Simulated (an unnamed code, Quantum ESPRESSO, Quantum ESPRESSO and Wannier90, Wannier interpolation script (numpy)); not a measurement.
# 1 ML V on Pt(001), 1 substrate layers: anomalous Hall and Nernst conductivities from Wannier functions

How large a transverse current does the Berry curvature of 1 ML V on Pt(001), 1 substrate layers drive, and how does it follow the filling?

Main program and level: Quantum ESPRESSO and Wannier90; PBE, plane waves, spinors with spin–orbit coupling; Wannier interpolation.

### 1. Set-up

The cell holds 2 atoms: 1 Pt and 1 V. Its edges and angles: a = 2.773 Å, b = 2.773 Å, c = 15.894 Å, α = 90.0°, β = 90.0°, γ = 90.0°. pseudomorphic film on a typed substrate lattice, hard-sphere layer spacings, unrelaxed, 14 A of vacuum. Vacuum lies along c.

 

### 2. The state with spin–orbit coupling

Anomalous and spin Hall currents need spin–orbit coupling here, so the states are spinors from the start. The run fixes the density and the energy scale for the windows of the Wannier step. With the coupling on, the direction of the moments lowers the symmetry and decides which components may be finite.

Starting order: parallel moments, majority spin along (0.00, 0.00, 1.00).

Input file scf.in:

```
&control
  calculation = 'scf', prefix = 'w', outdir = './tmp', pseudo_dir = './pseudo'
/
&system
  ibrav = 0, nat = 2, ntyp = 2
  ecutwfc = 85
  occupations = 'smearing', smearing = 'fd', degauss = 0.003675
  nbnd = 55
  noncolin = .true., lspinorb = .true.
  starting_magnetization(1) = 0.050, angle1(1) = 0.0000, angle2(1) = 0.0000
  starting_magnetization(2) = 0.173, angle1(2) = 0.0000, angle2(2) = 0.0000
/
&electrons
  conv_thr = 1e-09, mixing_beta = 0.4, mixing_mode = 'plain', electron_maxstep = 100
/
CELL_PARAMETERS angstrom
 2.77313100 0.00000000 0.00000000
 0.00000000 2.77313100 0.00000000
 0.00000000 0.00000000 15.89447400
ATOMIC_SPECIES
 Pt 1.0 Pt.upf
 V 1.0 V.upf
ATOMIC_POSITIONS crystal
 Pt 0.00000000 0.00000000 0.44040500
 V 0.50000000 0.50000000 0.55959500
K_POINTS automatic
 6 6 1 0 0 0
```

Command:

```
> OMP_NUM_THREADS=1 mpirun -n 2 pw.x -nk 2 -in scf.in > scf.out
```

The program printed:

```text
[excerpt: banner, timings and solver notes left out]
Program PWSCF v.7.5 starts
     bravais-lattice index     =            0
     lattice parameter (alat)  =       5.2405  a.u.
     unit-cell volume          =     824.8662 (a.u.)^3
     number of atoms/cell      =            2
     number of atomic types    =            2
     number of electrons       =        31.00
     number of Kohn-Sham states=           55
     kinetic-energy cutoff     =      85.0000  Ry
     charge density cutoff     =     340.0000  Ry
     scf convergence threshold =      1.0E-09
     mixing beta               =       0.4000
     number of iterations used =            8  plain     mixing
     Exchange-correlation= PBE
                           (   1   4   3   4   0   0   0)
     Noncollinear calculation with spin-orbit
     celldm(1)=   5.240458  celldm(2)=   0.000000  celldm(3)=   0.000000
     celldm(4)=   0.000000  celldm(5)=   0.000000  celldm(6)=   0.000000
     crystal axes: (cart. coord. in units of alat)
               a(1) = (   1.000000   0.000000   0.000000 )
               a(2) = (   0.000000   1.000000   0.000000 )
               a(3) = (   0.000000   0.000000   5.731599 )
     reciprocal axes: (cart. coord. in units 2 pi/alat)
               b(1) = (  1.000000  0.000000  0.000000 )
[... cut ...]
     estimated scf accuracy    <       0.00000002 Ry
     total magnetization       =    -0.00    -0.00     2.09 Bohr mag/cell
     absolute magnetization    =     2.18 Bohr mag/cell
     iteration #100     ecut=    85.00 Ry     beta= 0.40
     total energy              =    -409.11584288 Ry
     estimated scf accuracy    <       0.00000001 Ry
     total magnetization       =    -0.00    -0.00     2.09 Bohr mag/cell
     absolute magnetization    =     2.18 Bohr mag/cell
     End of self-consistent calculation
     convergence NOT achieved after 100 iterations: stopping
     XML data file, charge density
     Called by init_run:
     Called by electrons:
     Called by c_bands:
     Called by *egterg:
     Called by h_psi:
                                        0.00s GPU  (    2161 calls)
     General routines
     Parallel routines
=------------------------------------------------------------------------------=
   JOB DONE.
=------------------------------------------------------------------------------=
=------------------------------------------------------------------------------=
   JOB DONE.
=------------------------------------------------------------------------------=
```

The job ended after 19 min (2 MPI ranks of Arm Neoverse V1, shared host).

The run stopped without converging, so none of its numbers is a property of the system.

### 3. Results

```
Hall conductivities : none obtained
```

In words: The self-consistent run didn't converge, so no Wannier model was built.

[Logs and program files are shortened in this print: banners, set-up blocks, solver, clock and traceback lines can be left out without a mark of their own.]

[Logs are printed without paths, hosts, clocks, repeated set-up lines and the standing remarks that a program may print on its own settings, such as how far it seeks lower states.]

[Hosts, paths, dates, database ids (printed as entryN), source tags and the programs' standing remarks are cut or masked in the printed files.]

[Where a cell is said to come from a database of computed structures, the database is the Materials Project.]

[Lattice constants of own cells that a recipe calls measured were typed without a cited source.]
